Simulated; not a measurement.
```
AgBi2 (built on the sites of a database entry of In2Au): the cell at rest
1.0
     0.00000    3.48256    3.48256
     3.48256    0.00000    3.48256
     3.48256    3.48256    0.00000
Bi Ag
2 1
Direct
  0.25000 0.25000 0.25000
  0.75000 0.75000 0.75000
  0.00000 0.00000 0.00000
# method: DFT PBEsol, scalar-relativistic, plane waves, PAW
# program: unnamed code
# settings of one run: cutoff 420 eV, 10×10×10 k-mesh, Methfessel-Paxton occupations, smearing width 0.15 eV
# cost: 4 runs, 12 s in all on 8 threads of Arm Neoverse V2, shared host (the runs of this entry)
# notes: The structure was built from a prototype and need not be the compound’s stable phase. The runs are without spin polarisation, although the cell has an odd electron count. Spin-orbit coupling is left out, which can matter for the heavy elements here. The starting cell was built on a prototype and not taken from a measurement, so the phase need not exist.
# space group after relaxation (within 0.01 Å): Fm-3m
# lattice constant a: 6.965 Å
# lattice constant b: 6.965 Å
# lattice constant c: 6.965 Å
# volume per atom: 28.2 Å³
```

[Logs are printed without paths, hosts, clocks, repeated set-up lines and the standing remarks that a program may print on its own settings, such as how far it seeks lower states.]

[Hosts, paths, dates, database ids (printed as entryN), source tags and the programs' standing remarks are cut or masked in the printed files.]
